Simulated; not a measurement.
# SnGe (model cell, started as rocksalt type), mode at q = (0, -0.5, -0.5) of 11.5i cm⁻¹, pattern of space group no. 11: energy from the parent against largest atomic shift, fitted and tested on a withheld row

System: SnGe (model cell, started as rocksalt type), mode at q = (0, -0.5, -0.5) of 11.5i cm⁻¹, pattern of space group no. 11, 2 Ge and 2 Sn in the cell. Cell as run: a = 4.033, b = 4.033, c = 5.704 Å, angles 90.0, 90.0, 90.0°, 4 atoms. From the study “What SnGe (model cell, started as rocksalt type) distorts into”.

Method: DFT PBEsol, scalar-relativistic, plane waves, PAW; PAW set soft_1. Settings shared by all rows: cutoff 420 eV, Methfessel-Paxton occupations, smearing width 0.2 eV. How so shallow a well moves with the k mesh was not tested. Each path keeps the symmetry of its pattern, so a lower phase may lie along a pattern not tried. Spin-orbit coupling is left out, which can matter for the heavy elements here. The starting cell was built on a prototype and not taken from a measurement, so the phase need not exist.

Computed values, one withheld:

```
largest atomic shift (Å)  energy from the parent (meV/atom)
                       0                               0.00
                    0.04                              -0.03
                    0.08                              -0.12
                    0.14                              -0.24
                    0.22                                  ?
                    0.32                               2.18
                    0.45                               9.79
```

Q: Fit the rows given and predict the energy from the parent at largest atomic shift = 0.22 Å.

**Law.** Measured from the parent, where it is zero, the energy is expanded in even powers of the amplitude, as for a mode whose two signs are alike. In symbols, E = c2 u² + c4 u⁴ + c6 u⁶, with energy from the parent in meV/atom.

**Fit.** Least squares on 5 rows gives c2 = -21.6739, c4 = 495.041 and c6 = -737.111.

```
largest atomic shift (Å)  computed     fit  computed − fit
                    0.04     -0.03  -0.033           0.003
                    0.08     -0.12  -0.119          -0.001
                    0.14     -0.24  -0.240           0.000
                    0.32      2.18   2.180           0.000
                    0.45      9.79   9.790           0.000
```

The quadratic term is negative, so the parent is unstable along this mode; the fit's minimum lies at u = 0.152 Å, 0.246 meV/atom down.

**Prediction.** At largest atomic shift = 0.22 Å the law predicts 0.027 meV/atom. The computed value is 0.08 meV/atom, 0.053 above the prediction. The row lies between fitted rows, so this is an interpolation. The miss is 32 times the rms residual of the fit, 0.002.

So the prediction fails: the law follows the fitted rows but not this one.

Measured cost of this study's runs, whether or not they are used above (PBEsol, SnGe, cutoff 420 eV), all on 4 threads of Arm Neoverse V2, shared host:

| run | atoms | k-mesh | q-mesh | runs | wall time |
| --- | --- | --- | --- | --- | --- |
| SCF | 2 | 6×6×6 | – | 1 | 1.6 s |
| cell relaxation | 2 | 6×6×6 | – | 1 | 1 s |
| cell relaxation | 2 | 12×12×12 | – | 2 | 2.5 to 3.2 s each |
| DFPT phonons | 2 | 12×12×12 | – | 1 | 9.2 s |
| DFPT phonons | 2 | 12×12×12 | 4×4×4 | 1 | 4.5 min |
| SCF | 4 | 10×10×8 | – | 21 | 4 to 10 s each |
| cell relaxation | 4 | 10×10×8 | – | 3 | 17 to 84 s each |
| cell relaxation | 4 | 10×8×10 | – | 1 | 21 s |
| DFPT phonons | 4 | 10×8×10 | – | 1 | 86 s |
| DFPT phonons | 4 | 10×10×8 | – | 1 | 70 s |

[Logs are printed without paths, hosts, clocks, repeated set-up lines and the standing remarks that a program may print on its own settings, such as how far it seeks lower states.]

[Hosts, paths, dates, database ids (printed as entryN), source tags and the programs' standing remarks are cut or masked in the printed files.]
